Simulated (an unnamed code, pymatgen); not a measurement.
# Powder pattern of NbAl2Tl3

Space group P-3m1 (no. 164), a = 4.4065 Å, c = 9.2623 Å.

```csv
site,atom,x,y,z
1a,Tl,0,0,0
2d,Tl,2/3,1/3,0.2436
1b,Nb,0,0,1/2
2d,Al,2/3,1/3,0.6066
```

The structure is made up (other elements in a known structure type) and was relaxed with DFT (PBE) in that symmetry; it need not be stable.

Give the powder pattern for neutrons of λ = 1.5402 Å, 2θ from 10° to 65° (lines of intensity 1 or more; no thermal factor).

```tsv
2θ (°)	d (Å)	I	hkl
23.284	3.8162	1.8	100
25.213	3.5284	34.2	101
30.316	2.9451	100.0	102
37.428	2.4003	46.4	103
38.850	2.3156	12.5	004
40.917	2.2033	76.0	110
45.786	1.9796	8.1	104
48.670	1.8688	10.3	021
49.129	1.8525	1.6	005
51.763	1.7642	38.5	022
55.047	1.6665	15.4	015
56.648	1.6231	22.8	203
57.693	1.5962	38.3	114
63.063	1.4725	4.8	204
```

The strongest lines are 102 at 30.32°, 110 at 40.92° and 103 at 37.43°. Calculated with pymatgen: kinematic powder neutron diffraction, constant wavelength, bound coherent scattering lengths of natural elements, Lorentz factor 1/(sin² θ cos θ), nuclear scattering alone. In this Laue class inequivalent planes fall at the same angle; a line is named by one strong member, which may differ between radiations.

Run times and hardware (NbAl2Tl3), all on 4 threads of Arm Neoverse V2, shared host:

| program | run | level | atoms | k-mesh | cutoff | wall time |
| --- | --- | --- | --- | --- | --- | --- |
| pymatgen | neutron powder pattern | – | – | – | – | 1.1 s |
| unnamed code | cell relaxation | PBE | 6 | 6×6×5 | 420 eV | 44 s |

[Logs are printed without paths, hosts, clocks, repeated set-up lines and the standing remarks that a program may print on its own settings, such as how far it seeks lower states.]

[A formula made up here can match a known compound.]
